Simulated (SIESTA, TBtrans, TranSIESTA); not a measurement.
# 9 atomic layers of AlAs(001), As-terminated, between Au(100) leads (relaxed at zero bias, lead layers held): electron transport, part 4 of 5

How does 9 atomic layers of AlAs(001), As-terminated, between Au(100) leads (relaxed at zero bias, lead layers held) carry current as the voltage rises? The current runs along the third cell vector; the first and last atoms are layers of the leads.

SIESTA 5.4.2, TranSIESTA 5.4.2 and TBtrans 5.4.2; PBE, numerical atomic orbitals (SZP), PseudoDojo norm-conserving files converted to PSML; Green functions with half-infinite leads (the session's first sound run).

So far, conductance (G₀): step 5 (transmission at zero bias, case first run) 0.0193. Also open channels of the lead: step 5 1.87.

## (7) Transmission and current under bias, bias 0.2 V

This step: PBE, numerical atomic orbitals (SZP), PseudoDojo norm-conserving files converted to PSML; open system by non-equilibrium Green functions (TBtrans 5.4.2).

The transmission is formed anew from the Hamiltonian under bias, and the current is its integral weighted by the difference of the leads' Fermi functions.

TBT.fdf reads:

```
TS.Voltage 0.2 eV
%block TBT.k
  12 0 0 0.0
  0 12 0 0.0
  0 0 1 0.0
%endblock TBT.k
%block TBT.Contour.line
  from -1.02 eV to 1.02 eV
  delta 0.04 eV
  method mid-rule
%endblock TBT.Contour.line
TBT.T.Bulk true
TBT.DOS.Gf true
TBT.T.Eig 0
TBT.Elecs.Eta 0.0001 eV
%include DEV.fdf
```

On the command line:

```
> OMP_NUM_THREADS=1 mpirun -n 4 tbtrans TBT.fdf > main.tbt0.2.out
```

Log:

```text
[set-up: chosen lines alone; mixer, timer, moment and ruler lines and repeats of a warning are left out throughout]
                           *  WELCOME TO TBtrans  *
reinit: Reading from file TBT.fdf
reinit: System Label: DEV
tbt: Number of transport k-points = 74
tbt: Electronic temperature (reference)             =  300.0000 K
tbt: Voltage                                        =    0.2000 Volts
tbt:           >> Electrodes <<
tbt: >> Left
tbt:   Chemical shift                               =    0.100000 eV
tbt:   Electronic temperature                       =  300.000000 K
tbt:   Electrode self-energy imaginary Eta          =  0.1000E-03 eV
tbt: >> Right
tbt:   Chemical shift                               =   -0.100000 eV
tbt:   Electronic temperature                       =  300.000000 K
tbt:   Electrode self-energy imaginary Eta          =  0.1000E-03 eV
ts:              >> TBtrans contour <<
 Left principal cell is perfect!
 Right principal cell is perfect!
Region (19): [A]-device
  [ 9 -- 27 ]
  [ 1 -- 8 ]
  [ 9 -- 14 ]
  [ 28 -- 35 ]
  [ 21 -- 27 ]
Region (4): [TRI] device region
tbt: [memory] sum of electrode and sparse: 6.844 MB
tbt: Estimated file size of DEV.TBT.nc: 6.444 MB
[...]
Currents (ensure entire Fermi function window):
Left -> Right, V [V] / I [A]: 0.200000     V / 0.169043E-06 A
Left -> Right, V [V] / P [W]: 0.200000     V / -.169093E-07 W
```

Elapsed: 1.9 min, on 4 MPI ranks of Arm Neoverse V2, shared host; peak memory 0.2 GiB.

This step gave:

```yaml
transmission_at_the_fermi_level: 0.02529
current: 3.38e-7 A, both spins
```

One spin; bias 0.2 V. Table of transmission by energy, zero at the mean Fermi level:

```csv
energy (eV),transmission
-1.000,0.0533
-0.920,0.0403
-0.800,0.0261
-0.720,0.0210
-0.600,0.0234
-0.520,0.0284
-0.480,0.0315
-0.440,0.0267
-0.320,0.0334
-0.240,0.0252
-0.200,0.0390
-0.160,0.0326
-0.040,0.0209
0.000,0.0253
0.040,0.0194
0.160,0.0289
0.240,0.0250
0.320,0.0262
0.360,0.0345
0.440,0.0276
0.520,0.0291
0.600,0.0339
0.720,0.0485
0.800,0.0668
0.920,0.0847
0.960,0.0973
1.000,0.0902
```

The current is 0.338 μA for both spins, so I/V is 0.0218 G0. TBtrans prints one spin, half of that. By hand: Landauer's sum over the window from -0.1 to 0.1 eV: T at five even points is 0.0205, 0.0204, 0.0253, 0.0193, 0.0224, Simpson's rule gives a mean of 0.0210, and I ≈ 77.48 µS × 0.0210 × 0.2 V = 0.326 μA, with sharp Fermi edges.

## (8) Self-consistent junction under bias, bias 0.4 V

This step: PBE, numerical atomic orbitals (SZP), PseudoDojo norm-conserving files converted to PSML; open system by non-equilibrium Green functions (TranSIESTA 5.4.2).

The bias moves on to 0.4 V from the last converged density.

DEV.fdf reads:

```
SystemLabel DEV
NumberOfAtoms 35
NumberOfSpecies 3
%block ChemicalSpeciesLabel
  1 79 Au
  2 33 As
  3 13 Al
%endblock ChemicalSpeciesLabel
LatticeConstant 1.0 Ang
%block LatticeVectors
  4.170000 0.000000 0.000000
  0.000000 4.170000 0.000000
  0.000000 0.000000 39.384954
%endblock LatticeVectors
AtomicCoordinatesFormat Ang
%block AtomicCoordinatesAndAtomicSpecies
  0.000000 0.000000 1.042500 1
  2.085000 2.085000 1.042500 1
  2.085000 0.000000 3.127500 1
  0.000000 2.085000 3.127500 1
  0.000000 0.000000 5.212500 1
  2.085000 2.085000 5.212500 1
  2.085000 0.000000 7.297500 1
  0.000000 2.085000 7.297500 1
  0.000000 0.000000 9.344713 1
  2.085000 2.085000 9.312136 1
  2.085000 -0.000000 11.274263 1
  -0.000000 2.085000 11.512539 1
  0.000000 0.000000 13.144156 2
  2.085000 -0.000000 14.495861 3
  2.085001 2.084999 15.870518 2
  0.000000 2.085000 17.261350 3
  0.000000 0.000000 18.649877 2
  2.085000 0.000000 20.039005 3
  2.085000 2.085000 21.430890 2
  0.000000 2.085000 22.807973 3
  -0.000000 0.000000 24.164821 2
  2.085000 -0.000000 25.798766 1
  0.000000 2.085000 26.044475 1
  -0.000000 0.000000 27.984976 1
  2.085000 2.085000 28.004647 1
  2.085000 -0.000000 30.044117 1
  -0.000000 2.085000 30.039044 1
  0.000000 0.000000 32.087454 1
  2.085000 2.085000 32.087454 1
  2.085000 0.000000 34.172454 1
  0.000000 2.085000 34.172454 1
  0.000000 0.000000 36.257454 1
  2.085000 2.085000 36.257454 1
  2.085000 0.000000 38.342454 1
  0.000000 2.085000 38.342454 1
%endblock AtomicCoordinatesAndAtomicSpecies
XC.Functional GGA
XC.Authors PBE
PAO.BasisSize SZP
PAO.EnergyShift 0.01 Ry
PAO.SplitNorm 0.15
Mesh.Cutoff 300 Ry
ElectronicTemperature 300 K
Spin non-polarized
MaxSCFIterations 120
SCF.MustConverge true
SCF.DM.Tolerance 0.002
SCF.H.Tolerance 0.03 eV
TS.SCF.DM.Tolerance 0.0001
TS.SCF.H.Tolerance 3.675e-04 Ry
SCF.Mixer.Method Pulay
SCF.Mixer.Weight 0.05
SCF.Mixer.History 4
WriteMullikenPop 1
%block kgrid.MonkhorstPack
  6 0 0 0.0
  0 6 0 0.0
  0 0 2 0.0
%endblock kgrid.MonkhorstPack
%block TS.Elecs
  Left
  Right
%endblock TS.Elecs
%block TS.Elec.Left
  HS ELEC.TSHS
  DM-init bulk
  chemical-potential Left
  semi-inf-direction -A3
  electrode-position 1
  bulk true
  Eta 0.0001 eV
  Out-of-core true
  tbt.Out-of-core false
%endblock TS.Elec.Left
%block TS.Elec.Right
  HS ELEC.TSHS
  DM-init bulk
  chemical-potential Right
  semi-inf-direction +A3
  electrode-position end -1
  bulk true
  Eta 0.0001 eV
  Out-of-core true
  tbt.Out-of-core false
%endblock TS.Elec.Right
%block TS.ChemPots
  Left
  Right
%endblock TS.ChemPots
%block TS.ChemPot.Left
  mu V/2
  contour.eq
    begin
      C-Left
      T-Left
    end
%endblock TS.ChemPot.Left
%block TS.Contour.C-Left
  part circle
  from -130.0 eV + V/2 to -10 kT + V/2
  points 40
  method g-legendre
%endblock TS.Contour.C-Left
%block TS.Contour.T-Left
  part tail
  from prev to inf
  points 10
  method g-fermi
%endblock TS.Contour.T-Left
%block TS.ChemPot.Right
  mu -V/2
  contour.eq
    begin
      C-Right
      T-Right
    end
%endblock TS.ChemPot.Right
%block TS.Contour.C-Right
  part circle
  from -130.0 eV - V/2 to -10 kT - V/2
  points 40
  method g-legendre
%endblock TS.Contour.C-Right
%block TS.Contour.T-Right
  part tail
  from prev to inf
  points 10
  method g-fermi
%endblock TS.Contour.T-Right
TS.Elecs.Neglect.Principal true
TS.Contours.Eq.Pole 2.5 eV
%block TS.Contours.nEq
  neq
%endblock TS.Contours.nEq
%block TS.Contour.nEq.neq
  part line
  from -|V|/2 - 5 kT to |V|/2 + 5 kT
  delta 0.02 eV
  method mid-rule
%endblock TS.Contour.nEq.neq
Diag.ParallelOverK true
SaveElectrostaticPotential true
DM.UseSaveDM true
SolutionMethod transiesta
TS.Voltage 0.4 eV
TS.SCF.dQ.Converge false
TS.Contours.nEq.Eta 0.005 eV
```

On the command line:

```
> OMP_NUM_THREADS=1 mpirun -n 4 siesta DEV.fdf > main.scf0.4.out
```

Log:

```text
[...]
initatomlists: Number of atoms, orbitals, and projectors:     35   444   812
siesta: k-grid: Number of k-points = 46
ts: Voltage                                         =    0.4000 Volts
Attempting to read DM, EDM from TSDE file... Succeeded...
InitMesh: MESH = 48 x 48 x 432 = 995328
[...]
iscf     Eharris(eV)        E_KS(eV)     FreeEng(eV)     dDmax    Ef(eV) dHmax(eV)
[...]
ts-scf:    5  -138973.699484  -138973.654293  -138973.654293  0.005295 -2.310715  0.156132
ts-q:   275.598   150.564     1.435   150.564     1.435  0.315E-01
[...]
ts-scf:    7  -138973.646922  -138973.644989  -138973.644989  0.000164 -2.310715  0.009829
ts-q:   275.599   150.564     1.435   150.564     1.435  0.320E-01
ts-scf:    8  -138973.646283  -138973.645623  -138973.645623  0.000076 -2.310715  0.003995
[...]
SCF Convergence by DM+H criterion
max |DM_out - DM_in|         :     0.0000758299
max |H_out - H_in|      (eV) :     0.0039952457
     Q(TS) - Q(dev)          :     0.0320288907
SCF cycle converged after 8 iterations
Total charge                  [Q]  :    581.03203
Excess charge                [dQ]  :  3.20289E-02
siesta:         Total = -119483.745002
siesta:         Fermi =      -2.310715
Job completed
```

Wall time 2.3 min (4 MPI ranks); peak memory 1.2 GiB.

Electrostatic, planar mean. Potential energy less that at 0 V, bias 0.4 V against z:

| z (Å) | potential energy less that at 0 V, bias 0.4 V (eV) |
| --- | --- |
| 0 | 0.200 |
| 1 | 0.200 |
| 2 | 0.201 |
| 3 | 0.201 |
| 4 | 0.201 |
| 5 | 0.202 |
| 6 | 0.202 |
| 7 | 0.203 |
| 8 | 0.202 |
| 9 | 0.197 |
| 10 | 0.196 |
| 11 | 0.193 |
| 12 | 0.185 |
| 13 | 0.175 |
| 14 | 0.158 |
| 15 | 0.127 |
| 16 | 0.0985 |
| 17 | 0.0633 |
| 18 | 0.0191 |
| 19 | -0.0142 |
| 20 | -0.0531 |
| 21 | -0.0941 |
| 22 | -0.124 |
| 23 | -0.154 |
| 24 | -0.174 |
| 25 | -0.185 |
| 26 | -0.191 |
| 27 | -0.195 |
| 28 | -0.196 |
| 29 | -0.198 |
| 30 | -0.200 |
| 31 | -0.200 |
| 32 | -0.201 |
| 33 | -0.201 |
| 34 | -0.201 |
| 35 | -0.201 |
| 36 | -0.201 |
| 37 | -0.201 |
| 38 | -0.201 |
| 39 | -0.201 |

The open region is not held to a fixed charge; it ends 0.032 electron over neutrality, which can shift levels. Between means over 1.5 Å inside either lead (below z = 11.5 and above 28.0 Å) the potential energy changes by 97.7 % of the bias.

## (9) Transmission and current under bias, bias 0.4 V

This step: PBE, numerical atomic orbitals (SZP), PseudoDojo norm-conserving files converted to PSML; open system by non-equilibrium Green functions (TBtrans 5.4.2).

TBT.fdf: that of step 7 with these lines changed.

```diff
@@ -1,2 +1,2 @@
-TS.Voltage 0.2 eV
+TS.Voltage 0.4 eV
 %block TBT.k
```

On the command line:

```
> OMP_NUM_THREADS=1 mpirun -n 4 tbtrans TBT.fdf > main.tbt0.4.out
```

Log:

```text
[set-up: chosen lines alone; mixer, timer, moment and ruler lines and repeats of a warning are left out throughout]
                           *  WELCOME TO TBtrans  *
reinit: Reading from file TBT.fdf
reinit: System Label: DEV
tbt: Number of transport k-points = 74
tbt: Electronic temperature (reference)             =  300.0000 K
tbt: Voltage                                        =    0.4000 Volts
tbt:           >> Electrodes <<
tbt: >> Left
tbt:   Chemical shift                               =    0.200000 eV
tbt:   Electronic temperature                       =  300.000000 K
[...]
tbt:   Electronic temperature                       =  300.000000 K
tbt:   Electrode self-energy imaginary Eta          =  0.1000E-03 eV
ts:              >> TBtrans contour <<
 Left principal cell is perfect!
 Right principal cell is perfect!
Region (19): [A]-device
  [ 9 -- 27 ]
  [ 1 -- 8 ]
  [ 9 -- 14 ]
  [ 28 -- 35 ]
  [ 21 -- 27 ]
Region (4): [TRI] device region
tbt: [memory] sum of electrode and sparse: 6.844 MB
tbt: Estimated file size of DEV.TBT.nc: 6.444 MB
[...]
Currents (ensure entire Fermi function window):
Left -> Right, V [V] / I [A]: 0.400000     V / 0.408885E-06 A
Left -> Right, V [V] / P [W]: 0.400000     V / -.854390E-07 W
```

Elapsed: 2 min, on 4 MPI ranks; peak memory 0.2 GiB.

One spin; bias 0.4 V. The transmission by energy, zero at the mean Fermi level:

```
energy (eV)  transmission
     -1.000        0.0552
     -0.960        0.0451
     -0.880        0.0313
     -0.840        0.0273
     -0.800        0.0257
     -0.720        0.0247
     -0.680        0.0254
     -0.640        0.0278
     -0.560        0.0358
     -0.520        0.0320
     -0.480        0.0371
     -0.440        0.0228
     -0.400        0.0201
     -0.360        0.0191
     -0.280        0.0227
     -0.240        0.0305
     -0.200        0.0227
     -0.120        0.0449
     -0.080        0.0294
     -0.040        0.0212
      0.000        0.0209
      0.040        0.0255
      0.080        0.0266
      0.120        0.0271
      0.200        0.0212
      0.240        0.0277
      0.280        0.0231
      0.360        0.0289
      0.400        0.0280
      0.440        0.0357
      0.520        0.0328
      0.560        0.0342
      0.640        0.0414
      0.680        0.0467
      0.720        0.0527
      0.800        0.0633
      0.840        0.0626
      0.880        0.0683
      0.960        0.0834
      1.000        0.0850
```

The current is 0.818 μA for both spins, so I/V is 0.0264 G0. TBtrans prints one spin, half of that.

## (10) Self-consistent junction under bias, bias 0.6 V

This step: PBE, numerical atomic orbitals (SZP), PseudoDojo norm-conserving files converted to PSML; open system by non-equilibrium Green functions (TranSIESTA 5.4.2).

The bias moves on to 0.6 V from the last converged density.

DEV.fdf: that of step 8 with these lines changed.

```diff
@@ -160,3 +160,3 @@
 SolutionMethod transiesta
-TS.Voltage 0.4 eV
+TS.Voltage 0.6 eV
 TS.SCF.dQ.Converge false
```

On the command line:

```
> OMP_NUM_THREADS=1 mpirun -n 4 siesta DEV.fdf > main.scf0.6.out
```

Log:

```text
[...]
initatomlists: Number of atoms, orbitals, and projectors:     35   444   812
siesta: k-grid: Number of k-points = 46
ts: Voltage                                         =    0.6000 Volts
Attempting to read DM, EDM from TSDE file... Succeeded...
InitMesh: MESH = 48 x 48 x 432 = 995328
[...]
iscf     Eharris(eV)        E_KS(eV)     FreeEng(eV)     dDmax    Ef(eV) dHmax(eV)
[...]
ts-scf:   10  -138973.623214  -138973.622780  -138973.622780  0.000393 -2.310715  0.002177
ts-q:   275.599   150.564     1.435   150.564     1.435  0.320E-01
[...]
ts-scf:   12  -138973.623410  -138973.623261  -138973.623261  0.000281 -2.310715  0.001538
ts-q:   275.599   150.564     1.435   150.564     1.435  0.320E-01
ts-scf:   13  -138973.623169  -138973.623218  -138973.623218  0.000042 -2.310715  0.001037
[...]
SCF Convergence by DM+H criterion
max |DM_out - DM_in|         :     0.0000415418
max |H_out - H_in|      (eV) :     0.0010371986
     Q(TS) - Q(dev)          :     0.0319817540
SCF cycle converged after 13 iterations
Total charge                  [Q]  :    581.03198
Excess charge                [dQ]  :  3.19818E-02
siesta:         Total = -119483.722597
siesta:         Fermi =      -2.310715
Job completed
```

Run time: 3.2 min. Hardware: 4 MPI ranks; peak memory 1.2 GiB.

Electrostatic, planar mean. The potential energy less that at 0 V, bias 0.6 V by z:

```
z (Å)  potential energy less that at 0 V, bias 0.6 V (eV)
    0                                               0.300
    2                                               0.300
    4                                               0.301
    6                                               0.301
    8                                               0.300
   10                                               0.296
   12                                               0.280
   14                                               0.238
   16                                               0.148
   18                                              0.0292
   20                                             -0.0783
   22                                              -0.184
   24                                              -0.261
   26                                              -0.290
   28                                              -0.297
   30                                              -0.300
   32                                              -0.300
   34                                              -0.301
   36                                              -0.301
   38                                              -0.301
```

The open region is not held to a fixed charge; it ends 0.032 electron over neutrality, which can shift levels. Between means over 1.5 Å inside either lead (below z = 11.5 and above 28.0 Å) the potential energy changes by 98.5 % of the bias.

## (11) Transmission and current under bias, bias 0.6 V

This step: PBE, numerical atomic orbitals (SZP), PseudoDojo norm-conserving files converted to PSML; open system by non-equilibrium Green functions (TBtrans 5.4.2).

TBT.fdf: that of step 9 with these lines changed.

```diff
@@ -1,2 +1,2 @@
-TS.Voltage 0.4 eV
+TS.Voltage 0.6 eV
 %block TBT.k
```

On the command line:

```
> OMP_NUM_THREADS=1 mpirun -n 4 tbtrans TBT.fdf > main.tbt0.6.out
```

Log:

```text
[set-up: chosen lines alone; mixer, timer, moment and ruler lines and repeats of a warning are left out throughout]
                           *  WELCOME TO TBtrans  *
reinit: Reading from file TBT.fdf
reinit: System Label: DEV
tbt: Number of transport k-points = 74
tbt: Electronic temperature (reference)             =  300.0000 K
tbt: Voltage                                        =    0.6000 Volts
tbt:           >> Electrodes <<
tbt: >> Left
tbt:   Chemical shift                               =    0.300000 eV
tbt:   Electronic temperature                       =  300.000000 K
[...]
tbt:   Electronic temperature                       =  300.000000 K
tbt:   Electrode self-energy imaginary Eta          =  0.1000E-03 eV
ts:              >> TBtrans contour <<
 Left principal cell is perfect!
 Right principal cell is perfect!
Region (19): [A]-device
  [ 9 -- 27 ]
  [ 1 -- 8 ]
  [ 9 -- 14 ]
  [ 28 -- 35 ]
  [ 21 -- 27 ]
Region (4): [TRI] device region
tbt: [memory] sum of electrode and sparse: 6.844 MB
tbt: Estimated file size of DEV.TBT.nc: 6.444 MB
[...]
Currents (ensure entire Fermi function window):
Left -> Right, V [V] / I [A]: 0.600000     V / 0.591728E-06 A
Left -> Right, V [V] / P [W]: 0.600000     V / -.178261E-06 W
```

Wall time 1.8 min (4 MPI ranks); peak memory 0.19 GiB.

One spin; bias 0.6 V. Transmission against energy, zero at the mean Fermi level:

energy (eV), transmission and a bar from the least value:
```
   -1.000     0.0612 #######################
   -0.920     0.0358 ##########
   -0.880     0.0290 ######
   -0.800     0.0262 #####
   -0.720     0.0342 #########
   -0.640     0.0428 ##############
   -0.600     0.0402 ############
   -0.560     0.0497 #################
   -0.520     0.0304 #######
   -0.440     0.0237 ####
   -0.360     0.0311 #######
   -0.320     0.0188 #
   -0.240     0.0169 
   -0.160     0.0335 #########
   -0.120     0.0233 ###
   -0.040     0.0475 ################
    0.000     0.0294 #######
    0.040     0.0273 #####
    0.120     0.0214 ##
    0.160     0.0277 ######
    0.240     0.0206 ##
    0.320     0.0270 #####
    0.360     0.0254 ####
    0.440     0.0303 #######
    0.520     0.0399 ############
    0.600     0.0449 ###############
    0.640     0.0478 ################
    0.720     0.0555 ####################
    0.800     0.0570 #####################
    0.880     0.0627 ########################
    0.920     0.0663 ##########################
    1.000     0.0743 ##############################
```

The current is 1.18 μA for both spins, so I/V is 0.0255 G0. TBtrans prints one spin, half of that.

## (12) Self-consistent junction under bias, bias 0.8 V

This step: PBE, numerical atomic orbitals (SZP), PseudoDojo norm-conserving files converted to PSML; open system by non-equilibrium Green functions (TranSIESTA 5.4.2).

The bias moves on to 0.8 V from the last converged density.

DEV.fdf: that of step 10 with these lines changed.

```diff
@@ -160,3 +160,3 @@
 SolutionMethod transiesta
-TS.Voltage 0.6 eV
+TS.Voltage 0.8 eV
 TS.SCF.dQ.Converge false
```

On the command line:

```
> OMP_NUM_THREADS=1 mpirun -n 4 siesta DEV.fdf > main.scf0.8.out
```

Log:

```text
[...]
initatomlists: Number of atoms, orbitals, and projectors:     35   444   812
siesta: k-grid: Number of k-points = 46
ts: Voltage                                         =    0.8000 Volts
Attempting to read DM, EDM from TSDE file... Succeeded...
InitMesh: MESH = 48 x 48 x 432 = 995328
[...]
iscf     Eharris(eV)        E_KS(eV)     FreeEng(eV)     dDmax    Ef(eV) dHmax(eV)
[...]
ts-scf:    6  -138973.613322  -138973.616404  -138973.616404  0.000304 -2.310715  0.011972
ts-q:   275.599   150.564     1.435   150.564     1.435  0.323E-01
[...]
ts-scf:    8  -138973.614541  -138973.615315  -138973.615315  0.000181 -2.310715  0.003863
ts-q:   275.599   150.564     1.435   150.564     1.435  0.321E-01
ts-scf:    9  -138973.615127  -138973.615211  -138973.615211  0.000069 -2.310715  0.003163
[...]
SCF Convergence by DM+H criterion
max |DM_out - DM_in|         :     0.0000694384
max |H_out - H_in|      (eV) :     0.0031628212
     Q(TS) - Q(dev)          :     0.0321329654
SCF cycle converged after 9 iterations
Total charge                  [Q]  :    581.03213
Excess charge                [dQ]  :  3.21330E-02
siesta:         Total = -119483.714590
siesta:         Fermi =      -2.310715
Job completed
```

The job ended after 2.7 min (4 MPI ranks; peak memory 1.2 GiB).

Electrostatic, planar mean. Potential energy less that at 0 V, bias 0.8 V against z:

```csv
z (Å),"potential energy less that at 0 V, bias 0.8 V (eV)"
0,0.400
2,0.400
4,0.400
6,0.401
8,0.400
10,0.393
12,0.373
14,0.320
16,0.199
18,0.0418
20,-0.0995
22,-0.238
24,-0.342
26,-0.383
28,-0.394
30,-0.398
32,-0.398
34,-0.400
36,-0.401
38,-0.402
```

The open region is not held to a fixed charge; it ends 0.032 electron over neutrality, which can shift levels. Between means over 1.5 Å inside either lead (below z = 11.5 and above 28.0 Å) the potential energy changes by 98.1 % of the bias.

(Continued in part 5 of 5.)

[Logs are printed without paths, hosts, clocks, repeated set-up lines and the standing remarks that a program may print on its own settings, such as how far it seeks lower states.]

[Hosts, paths, dates, database ids (printed as entryN), source tags and the programs' standing remarks are cut or masked in the printed files.]

[The hand estimate by Mott's formula is printed only where it lies within 25 % of the full integral.]
